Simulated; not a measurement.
# B on W(110): change of the work function

How does B on the shortbridge site change the work function of W(110) as the layer fills?

Main program and level: unnamed code; plane-wave DFT, LDA, built-in PAW, in the first sound run; inputs show where later runs differ.

**1. Set-up**

The cell holds 4 atoms: 4 W. Its edges and angles: a = 2.737 Å, b = 2.737 Å, c = 24.703 Å, α = 90.0°, β = 90.0°, γ = 70.5°. Vacuum lies along c.

**2. The clean slab**

The bare slab comes first, as the zero from which every change is counted. The two lowest layers are held at bulk places and the upper ones relax. The dipole correction removes the false field that a one-sided slab makes across the periodic vacuum, so each face gets a flat vacuum level of its own.

File input.yaml:

```yaml
crystal:
  lattice:
    - [2.2344574285, -1.58, 0.0]
    - [2.2344574285, 1.58, 0.0]
    - [0.0, 0.0, 24.7033722856]
  atoms:
    - { symbol: W, position: [0.0, 0.0, 0.3643227287] }
    - { symbol: W, position: [0.5, 0.5, 0.4547742429] }
    - { symbol: W, position: [0.0, 0.0, 0.5452257571] }
    - { symbol: W, position: [0.5, 0.5, 0.6356772713] }
kpoints:
  mp_grid: { grid: [12, 12, 1] }
hamiltonian:
  xc: lda
scf:
  occupations: { method: fermi_dirac, width: 0.1 }
  convergence: { dr2_threshold: 1.0e-08 }
efield:
  axis: 3
  dipole_correction: true
  ramp_position: 0.97
  ramp_width: 0.06
relax:
  f_tol: 0.02
  max_steps: 60
  constraints: [{ sites: [0, 1] }]
output:
  write_potential: true
  write_density: true
  volumetric_format: npy
```

The run is started by

```console
dft run input.yaml --threads 4 --pin off --max-ram 6144MiB --backend cpu --events-out ev --progress --plain --runs-dir out
```

Numbers of over 12 decimals in the logs are rounded to 6 here.

Log:

```text
Engine: dft, aarch64-unknown-linux-gnu
Pseudopotentials: kind: paw
Pseudopotential: W, paw, valence charge 14, recommended cutoff 420 eV (normal), W.paw
Functional definition: SPW92
  exchange = slater_x
  correlation = pw_c
Crystal: 4 atoms, lattice volume = 174.428 Å³
Basis set: ecut = 420 eV, 3461 PW (Γ)
Bands: 34, of which v1, the nominal top of the filled ones, is band 28 counted from 1 (27 counted from 0)
Symmetry: 4 space group operations
k-points: 43 of 144
Non-local potential: W, projectors of the file, l = 0: 3, l = 1: 2, l = 2: 2, l = 3: 1
PAW form: soft (Blöchl's): semilocal exchange-correlation on the pseudo side does not see the compensation charge
PAW frozen core: W, regenerated for the run's functional, and the local potential with it (the file was generated under x = pbe(κ = 0.804, μ = 0.219515), c = pbe(β = 0.066725))
PAW one-centre angular grid: W, 590 points (default); XC on 64 Gauss nodes
Initial density: superposition of atomic densities (neutral atoms: chi_scale 0, normalization atom), corrected by the library's trained network
Initial wavefunctions: pseudopotential atomic-orbital guess
Functional: x = slater, c = lda
SCF iter   1: F=—  HF=-40516.193815 eV  |F-HF|=—  |Δ(HF+E_count)|=         —  Δρ=1.05e-2  dr2=2.31e0  ethr=1.77e-3  p=0.000 e·Å  D=4.83e-14 V/Å  ΔV_dip=-0.00 eV  dr2_dipole=6.70e-7  V_vac-E_F(+/−)=5.42/5.42 eV  ⟨swp⟩=8.3  Hψ=15936  notcnv=0  defer=17
efield: sawtooth ramp at fractional position 0.9700 (set: `efield.ramp_position`, or a place that a band, a saddle search or an elastic batch's reference lends), width 0.0600; the density the first Hamiltonian is built on has a dipole p = 0.000 e·Å; the dipole correction subtracts the counter field D = 4.83e-14 V/Å, which shifts the + side's vacuum level by -0.00 eV against the − side's; the planar-averaged density in the ramp window peaks in size at 1.1e-5 e/Å³
automatic band count: the SCF goes on with 40 bands, as 34 were too few: the levels above may hold too much charge
preconditioner: auto → LDOS  [metal: Δε(μ)=0.026 eV  Ē_g=6.046 eV  σ=0.100 eV  W_gap=0.06  n_scr=16 (ndim 8)  ℏωp=13.8 eV  f_vac=0.562  D(μ)=3.16/eV (n_scr^D=14)  β→1.0]
SCF iter   2: F=—  HF=-40516.092823 eV  |F-HF|=—  |Δ(HF+E_count)|=   1.01e-1  Δρ=3.92e-3  dr2=1.64e-1  ethr=1.77e-3  p=-0.000 e·Å  D=-1.52e-5 V/Å  ΔV_dip=0.00 eV  dr2_dipole=5.21e-7  V_vac-E_F(+/−)=5.20/5.20 eV  ⟨swp⟩=2.0  Hψ=2436  notcnv=0  defer=41
SCF iter   3: F=—  HF=-40516.082754 eV  |F-HF|=—  |Δ(HF+E_count)|=   1.01e-2  Δρ=7.49e-4  dr2=4.27e-3  ethr=2.92e-4  p=-0.000 e·Å  D=-6.25e-6 V/Å  ΔV_dip=0.00 eV  dr2_dipole=5.62e-8  V_vac-E_F(+/−)=5.19/5.19 eV  ⟨swp⟩=1.9  Hψ=2019  notcnv=0  defer=43
SCF iter   4: F=—  HF=-40516.082374 eV  |F-HF|=—  |Δ(HF+E_count)|=   3.79e-4  Δρ=2.53e-4  dr2=3.55e-4  ethr=7.62e-6  p=-0.000 e·Å  D=-2.08e-6 V/Å  ΔV_dip=0.00 eV  dr2_dipole=1.74e-9  V_vac-E_F(+/−)=5.18/5.18 eV  ⟨swp⟩=2.1  Hψ=2190  notcnv=0  defer=43
SCF iter   5: F=—  HF=-40516.082326 eV  |F-HF|=—  |Δ(HF+E_count)|=   4.81e-5  Δρ=9.12e-5  dr2=2.29e-5  ethr=6.33e-7  p=-0.000 e·Å  D=-1.21e-6 V/Å  ΔV_dip=0.00 eV  dr2_dipole=8.88e-11  V_vac-E_F(+/−)=5.17/5.17 eV  ⟨swp⟩=3.0  Hψ=2768  notcnv=0  defer=43
SCF iter   6: F=—  HF=-40516.082330 eV  |F-HF|=—  |Δ(HF+E_count)|=   4.03e-6  Δρ=2.04e-5  dr2=1.78e-6  ethr=4.09e-8  p=-0.000 e·Å  D=-5.15e-7 V/Å  ΔV_dip=0.00 eV  dr2_dipole=1.27e-13  V_vac-E_F(+/−)=5.17/5.17 eV  ⟨swp⟩=2.6  Hψ=2506  notcnv=0  defer=43
SCF iter   7: F=—  HF=-40516.082398 eV  |F-HF|=—  |Δ(HF+E_count)|=   6.80e-5  Δρ=5.87e-6  dr2=9.63e-8  ethr=3.17e-9  p=-0.000 e·Å  D=-1.58e-7 V/Å  ΔV_dip=0.00 eV  dr2_dipole=2.74e-12  V_vac-E_F(+/−)=5.17/5.17 eV  ⟨swp⟩=2.5  Hψ=2507  notcnv=0  defer=41
SCF iter   8: F=—  HF=-40516.082398 eV  |F-HF|=—  |Δ(HF+E_count)|=   8.35e-8  Δρ=1.84e-6  dr2=1.16e-8  ethr=1.79e-11  p=-0.000 e·Å  D=-6.63e-8 V/Å  ΔV_dip=0.00 eV  dr2_dipole=6.89e-14  V_vac-E_F(+/−)=5.17/5.17 eV  ⟨swp⟩=12.1  Hψ=12401  notcnv=0
SCF iter   9: F=-40516.082398 eV  HF=-40516.082398 eV  |F-HF|=6.77e-10  |Δ(HF+E_count)|=  8.88e-10  Δρ=5.43e-7  dr2=6.02e-10  ethr=1.79e-11  p=-0.000 e·Å  D=-1.40e-8 V/Å  ΔV_dip=0.00 eV  dr2_dipole=4.56e-14  V_vac-E_F(+/−)=5.17/5.17 eV  ⟨swp⟩=10.7  Hψ=10722  notcnv=0
SCF 1 converged in 9 iterations: F = -40516.082398 eV  dr2 = 6.02e-10
  greatest PAW one-centre occupation: 1.000 electrons in one spin orbital (limit 2), on the W atom at site 0 (counted from 0), in its partial waves of l = 0
relax step   1: F+E_penalty+E_count = -40516.08239838 eV  Δ(F+E_penalty+E_count) = +0.000e0 eV  max|allowed force component| = 1.001e0 eV/Å  Δτ_max = 0.0000 Å  (9 SCF iters, accepted)
Bands: 40, of which v1, the nominal top of the filled ones, is band 28 counted from 1 (27 counted from 0)
Initial density: handed on by an earlier stage of this run
Initial wavefunctions: those handed on with the density
iter 1 solved again at ethr=1.33e-3 eV; its pass at ethr=3.10e-3 eV (dr2=7.46e-1 eV) is discarded
SCF iter   1: F=—  HF=-40516.188572 eV  |F-HF|=—  |Δ(HF+E_count)|=         —  Δρ=1.12e-2  dr2=7.74e-1  ethr=1.33e-3  p=0.000 e·Å  D=5.20e-7 V/Å  ΔV_dip=-0.00 eV  dr2_dipole=1.81e-2  V_vac-E_F(+/−)=5.18/5.18 eV  ⟨swp⟩=1.8  Hψ=7367  notcnv=0  defer=33
efield: sawtooth ramp at fractional position 0.9700 (set: `efield.ramp_position`, or a place that a band, a saddle search or an elastic batch's reference lends), width 0.0600; the density the first Hamiltonian is built on has a dipole p = 0.000 e·Å; the dipole correction subtracts the counter field D = 5.20e-7 V/Å, which shifts the + side's vacuum level by -0.00 eV against the − side's; the planar-averaged density in the ramp window peaks in size at 2.8e-6 e/Å³
preconditioner: auto → LDOS  [metal: Δε(μ)=0.006 eV  Ē_g=6.222 eV  σ=0.100 eV  W_gap=0.01  n_scr=16 (ndim 8)  ℏωp=13.8 eV  f_vac=0.570  D(μ)=3.08/eV (n_scr^D=14)  β→1.0]
SCF iter   2: F=—  HF=-40516.154134 eV  |F-HF|=—  |Δ(HF+E_count)|=   3.44e-2  Δρ=7.31e-3  dr2=4.38e-1  ethr=1.33e-3  p=0.014 e·Å  D=1.45e-2 V/Å  ΔV_dip=-0.36 eV  dr2_dipole=9.59e-3  V_vac-E_F(+/−)=4.84/5.20 eV  ⟨swp⟩=3.4  Hψ=3353  notcnv=0  defer=33
SCF iter   3: F=—  HF=-40516.092069 eV  |F-HF|=—  |Δ(HF+E_count)|=   6.21e-2  Δρ=1.78e-3  dr2=1.79e-2  ethr=7.82e-4  p=0.009 e·Å  D=9.37e-3 V/Å  ΔV_dip=-0.23 eV  dr2_dipole=5.98e-4  V_vac-E_F(+/−)=4.97/5.21 eV  ⟨swp⟩=2.3  Hψ=3006  notcnv=0  defer=50
[...]
SCF iter   7: F=—  HF=-40516.144009 eV  |F-HF|=—  |Δ(HF+E_count)|=   1.78e-7  Δρ=7.44e-6  dr2=4.39e-7  ethr=5.38e-9  p=0.006 e·Å  D=6.36e-3 V/Å  ΔV_dip=-0.16 eV  dr2_dipole=3.99e-9  V_vac-E_F(+/−)=5.03/5.19 eV  ⟨swp⟩=2.2  Hψ=2198  notcnv=0  defer=49
SCF iter   8: F=—  HF=-40516.144009 eV  |F-HF|=—  |Δ(HF+E_count)|=   1.06e-9  Δρ=2.23e-6  dr2=2.29e-8  ethr=7.84e-10  p=0.006 e·Å  D=6.31e-3 V/Å  ΔV_dip=-0.16 eV  dr2_dipole=4.57e-11  V_vac-E_F(+/−)=5.03/5.19 eV  ⟨swp⟩=2.3  Hψ=2354  notcnv=0  defer=49
SCF iter   9: F=-40516.144009 eV  HF=-40516.144009 eV  |F-HF|=1.76e-9  |Δ(HF+E_count)|=  1.89e-10  Δρ=7.88e-7  dr2=2.83e-9  ethr=1.79e-11  p=0.006 e·Å  D=6.30e-3 V/Å  ΔV_dip=-0.16 eV  dr2_dipole=5.65e-12  V_vac-E_F(+/−)=5.03/5.19 eV  ⟨swp⟩=11.6  Hψ=11503  notcnv=0
SCF 3 converged in 9 iterations: F = -40516.144009 eV  dr2 = 2.83e-9
relax step   3: F+E_penalty+E_count = -40516.14400850 eV  Δ(F+E_penalty+E_count) = -5.579e-2 eV  max|allowed force component| = 1.803e-1 eV/Å  Δτ_max = 0.0655 Å  (9 SCF iters, accepted)
[...]
relax step   4: F+E_penalty+E_count = -40516.14251842 eV  Δ(F+E_penalty+E_count) = +1.490e-3 eV  max|allowed force component| = 1.622e-1 eV/Å  Δτ_max = 0.0725 Å  (8 SCF iters, rejected (line search))
SCF iter   1: F=—  HF=-40516.151675 eV  |F-HF|=—  |Δ(HF+E_count)|=         —  Δρ=2.95e-3  dr2=1.00e-1  ethr=1.54e-3  p=0.005 e·Å  D=5.26e-3 V/Å  ΔV_dip=-0.13 eV  dr2_dipole=2.57e-2  V_vac-E_F(+/−)=5.05/5.18 eV  ⟨swp⟩=3.4  Hψ=3347  notcnv=0  defer=50
efield: sawtooth ramp at fractional position 0.9700 (set: `efield.ramp_position`, or a place that a band, a saddle search or an elastic batch's reference lends), width 0.0600; the density the first Hamiltonian is built on has a dipole p = 0.005 e·Å; the dipole correction subtracts the counter field D = 5.26e-3 V/Å, which shifts the + side's vacuum level by -0.13 eV against the − side's; the planar-averaged density in the ramp window peaks in size at 3.5e-6 e/Å³
preconditioner: auto → LDOS  [metal: Δε(μ)=0.031 eV  Ē_g=6.144 eV  σ=0.100 eV  W_gap=0.08  n_scr=16 (ndim 8)  ℏωp=13.8 eV  f_vac=0.567  D(μ)=3.07/eV (n_scr^D=14)  β→1.0]
SCF iter   2: F=—  HF=-40516.148061 eV  |F-HF|=—  |Δ(HF+E_count)|=   3.61e-3  Δρ=8.92e-4  dr2=7.11e-3  ethr=1.79e-4  p=0.007 e·Å  D=7.15e-3 V/Å  ΔV_dip=-0.18 eV  dr2_dipole=2.02e-4  V_vac-E_F(+/−)=5.02/5.20 eV  ⟨swp⟩=1.9  Hψ=2272  notcnv=0  defer=50
SCF iter   3: F=—  HF=-40516.147227 eV  |F-HF|=—  |Δ(HF+E_count)|=   8.34e-4  Δρ=3.72e-4  dr2=1.29e-3  ethr=1.27e-5  p=0.006 e·Å  D=6.04e-3 V/Å  ΔV_dip=-0.15 eV  dr2_dipole=6.79e-6  V_vac-E_F(+/−)=5.04/5.18 eV  ⟨swp⟩=2.1  Hψ=2335  notcnv=0  defer=50
SCF iter   4: F=—  HF=-40516.147069 eV  |F-HF|=—  |Δ(HF+E_count)|=   1.58e-4  Δρ=7.19e-5  dr2=2.19e-5  ethr=2.31e-6  p=0.006 e·Å  D=6.05e-3 V/Å  ΔV_dip=-0.15 eV  dr2_dipole=2.85e-6  V_vac-E_F(+/−)=5.04/5.19 eV  ⟨swp⟩=2.2  Hψ=2356  notcnv=0  defer=50
SCF iter   5: F=—  HF=-40516.147067 eV  |F-HF|=—  |Δ(HF+E_count)|=   2.22e-6  Δρ=3.53e-5  dr2=5.28e-6  ethr=3.92e-8  p=0.006 e·Å  D=5.85e-3 V/Å  ΔV_dip=-0.14 eV  dr2_dipole=4.97e-7  V_vac-E_F(+/−)=5.04/5.19 eV  ⟨swp⟩=3.0  Hψ=3225  notcnv=0  defer=50
SCF iter   6: F=—  HF=-40516.147137 eV  |F-HF|=—  |Δ(HF+E_count)|=   7.02e-5  Δρ=1.77e-5  dr2=1.54e-6  ethr=9.43e-9  p=0.006 e·Å  D=5.72e-3 V/Å  ΔV_dip=-0.14 eV  dr2_dipole=8.42e-9  V_vac-E_F(+/−)=5.04/5.18 eV  ⟨swp⟩=2.1  Hψ=2102  notcnv=0  defer=50
SCF iter   7: F=—  HF=-40516.147137 eV  |F-HF|=—  |Δ(HF+E_count)|=   4.12e-8  Δρ=4.88e-6  dr2=1.61e-7  ethr=2.76e-9  p=0.005 e·Å  D=5.63e-3 V/Å  ΔV_dip=-0.14 eV  dr2_dipole=6.97e-9  V_vac-E_F(+/−)=5.05/5.18 eV  ⟨swp⟩=2.2  Hψ=2191  notcnv=0  defer=50
SCF iter   8: F=—  HF=-40516.147137 eV  |F-HF|=—  |Δ(HF+E_count)|=   6.64e-9  Δρ=1.52e-6  dr2=1.23e-8  ethr=2.88e-10  p=0.005 e·Å  D=5.60e-3 V/Å  ΔV_dip=-0.14 eV  dr2_dipole=1.49e-11  V_vac-E_F(+/−)=5.05/5.18 eV  ⟨swp⟩=2.7  Hψ=2950  notcnv=0  defer=50
SCF iter   9: F=-40516.147137 eV  HF=-40516.147137 eV  |F-HF|=5.09e-10  |Δ(HF+E_count)|=   1.03e-9  Δρ=3.89e-7  dr2=9.42e-10  ethr=1.79e-11  p=0.005 e·Å  D=5.59e-3 V/Å  ΔV_dip=-0.14 eV  dr2_dipole=4.18e-11  V_vac-E_F(+/−)=5.05/5.18 eV  ⟨swp⟩=11.1  Hψ=11108  notcnv=0
SCF 5 converged in 9 iterations: F = -40516.147137 eV  dr2 = 9.42e-10
relax step   5: F+E_penalty+E_count = -40516.14713718 eV  Δ(F+E_penalty+E_count) = -3.129e-3 eV  max|allowed force component| = 7.041e-3 eV/Å  Δτ_max = 0.0334 Å  (9 SCF iters, accepted)
NSCF: frozen V_eff on 43 k-points
the band table was solved once a step of the walk had ended and its energy, with any forces and stress, was formed, with the checks that follow a solve (9233 applications of the Hamiltonian). They found nothing against the state; the energy, forces and stress were not computed again (output.eigenvalues in the input reference)
WARN: The output density's exchange-correlation potential varies sharply where the density is thin. Do not read a vacuum level from v_tot or v_xc, or from such a field of the output density. On a cell that repeats whose density bears no net charge and no dipole along the vacuum's axis use v_es (v_loc + v_h of the components); under efield.dipole_correction with no amplitude use v_es + v_field, which holds any externa [...]
SCF converged after 9 iterations
Free energy (F): -40516.147137 eV
Harris-Foulkes:  -40516.147137 eV  (|F-HF|=5.09e-10)
Internal energy: -40516.048090 eV  (E = F + TS)
E sigma→0 (E₀):  -40516.097614 eV
Entropy (-TS):   -0.099047 eV (-24.762 meV/atom)
Fermi energy:    4.912045 eV
Dipole field:    D = 0.005583 V/Å  (p = 0.005381 e·Å, saw-weighted, corrected)
Work function:   Φ+ = 5.0463 eV   Φ− = 5.1842 eV
Levels:          The Fermi level and band energies are counted from a zero that moves with the ramp; work functions are not
--- Per-component energies (eV) ---
  E_band       = -1307.765415
  E_kinetic    = 1796.699060
  E_local      = -72723.445476  (includes V_loc(G=0)·N_el)
  E_nonlocal   = 28.414685
  E_hartree    = 35530.954172
  E_xc         = -1056.140369
  E_vxc        = -950.624391  (∫ρ·V_xc dr)
  E_paw        = -33238.756591  (= ΣΔE_a)
  E_vpaw       = -520.738151  (= ΣTr[D̂ρ^β])
  E_aug_tail   = -0.000248  (compensation charges beyond the density's cutoff)
  E_efield     = 0.000015  (sawtooth field / dipole correction)
  E_vefield    = 0.013829  (∫n·V_field dr)
  E_ewald      = 29145.094050
  E_core_change = 1.132612  (= ΣΔE_core)
  E_smearing   = -0.099047  (= −TS)
  E_closure    = 0.000000  (closes the sum)
  Σ components = -40516.147137   (vs F -40516.147137, Δ=0.00e0)
--- Forces (eV/Å), atoms counted from 1 ---
  atom   1  W      0.00000000     0.00000000     0.92403151
  atom   2  W      0.00000000    -0.00000000    -0.93133923
  atom   3  W      0.00000000     0.00000000     0.00704149
  atom   4  W      0.00000000     0.00000000     0.00019889
  max |Σ_I F_I| component: 6.73e-5 eV/Å
--- Band table (eV; the first three rows and the last of 43) ---
  k-point 0: bands = [... 24 lower, 3.4542, 3.5553, 3.7209, 3.9424, 4.5793, 5.6478, 5.7185, 6.5440, ... 8 higher]
  k-point 1: bands = [... 24 lower, 3.2124, 3.5006, 3.8461, 4.1644, 4.3972, 5.2362, 5.8961, 6.3437, ... 8 higher]
  k-point 2: bands = [... 24 lower, 3.0436, 3.2316, 3.6803, 4.2001, 4.6654, 4.8966, 6.1920, 6.2951, ... 8 higher]
  k-point 42: bands = [... 24 lower, 3.4380, 5.4179, 5.6244, 6.0396, 6.0586, 6.7122, 7.0399, 8.6104, ... 8 higher]
--- Relaxed structure (5 steps of the walk, 4 accepted, 0 SCFs on fresh bases) ---
  F+E_penalty+E_count = -40516.14713718 eV   max|allowed force component| = 7.041e-3 eV/Å
  atoms:
    - { symbol: W, position: [0.0, 0.0, 0.3643227287] }
    - { symbol: W, position: [0.5, 0.5, 0.4547742429] }
    - { symbol: W, position: [5.680201472423138e-19, -5.680201472423138e-19, 0.543917] }
    - { symbol: W, position: [0.5, 0.5, 0.629839] }
```

Elapsed: 84 s, on 4 threads of Arm Neoverse N1, shared host; peak memory 0.56 GiB; 4 min of CPU time.

Step by step:

```csv
step,energy less that of the first step (eV),largest force component (eV/Å)
1,0.0000,1.0008
2,-0.0058,1.3923
3,-0.0616,0.1803
4,-0.0601,0.1622
5,-0.0647,0.0070
```

Relaxation step 4 was tried and not accepted.

The run keeps the 4 symmetry operations that it works with, so distortions that break them were not tested.

The atoms that moved most (Å):

```csv
atom,dx,dy,dz,length
W4,0.000,0.000,-0.144,0.144
W3,0.000,0.000,-0.032,0.032
```

The relaxed structure:

```xyz
4
Lattice="2.2345 -1.5800 0.0000 2.2345 1.5800 0.0000 0.0000 0.0000 24.7034" Properties=species:S:1:pos:R:3
W     0.0000    0.0000    9.0000
W     2.2345    0.0000   11.2345
W     0.0000    0.0000   13.4366
W     2.2345    0.0000   15.5592
```

This step gave:

| Item | Value |
| --- | --- |
| energy at zero smearing | -40516.0976 eV |
| work function, upper face | 5.046 eV |
| work function, lower face | 5.184 eV |
| dipole along the normal | 0.005381 e·Å |
| step between the vacuum levels | -0.1379 eV |

Running mean over 2.234 Å of the planar mean; the ramp of the sawtooth is left out. Electron's electrostatic potential energy less the Fermi level against z:

```csv
z (Å),electron's electrostatic potential energy less the Fermi level (eV)
3.5,5.18
4.0,5.18
4.5,5.18
5.0,5.17
5.5,5.14
6.0,5.04
6.5,4.70
7.0,3.59
7.5,0.146
8.0,-5.51
8.5,-10.3
9.0,-12.0
9.5,-12.2
10.0,-12.3
10.5,-12.4
11.0,-12.5
11.5,-12.7
12.0,-12.9
12.5,-12.9
13.0,-12.8
13.5,-12.8
14.0,-13.3
14.5,-13.6
15.0,-13.1
15.5,-12.3
16.0,-10.7
16.5,-6.25
17.0,-0.529
17.5,3.20
18.0,4.50
18.5,4.89
19.0,5.00
19.5,5.03
20.0,5.04
20.5,5.05
21.0,5.05
21.5,5.05
```

The relaxation took 5 steps and lowered the energy by 0.065 eV; the largest force on the free atoms ends at 0.0070 eV/Å.

The work function of the upper face is 5.05 eV.

[end of part 1 of 5]

[Logs are printed without paths, hosts, clocks, repeated set-up lines and the standing remarks that a program may print on its own settings, such as how far it seeks lower states.]

[Hosts, paths, dates, database ids (printed as entryN), source tags and the programs' standing remarks are cut or masked in the printed files.]

[Maps of the electrostatic potential energy from the program leave out the sawtooth potential of an applied field or a dipole correction, so their vacuum need not be flat; planar profiles and work functions include it.]
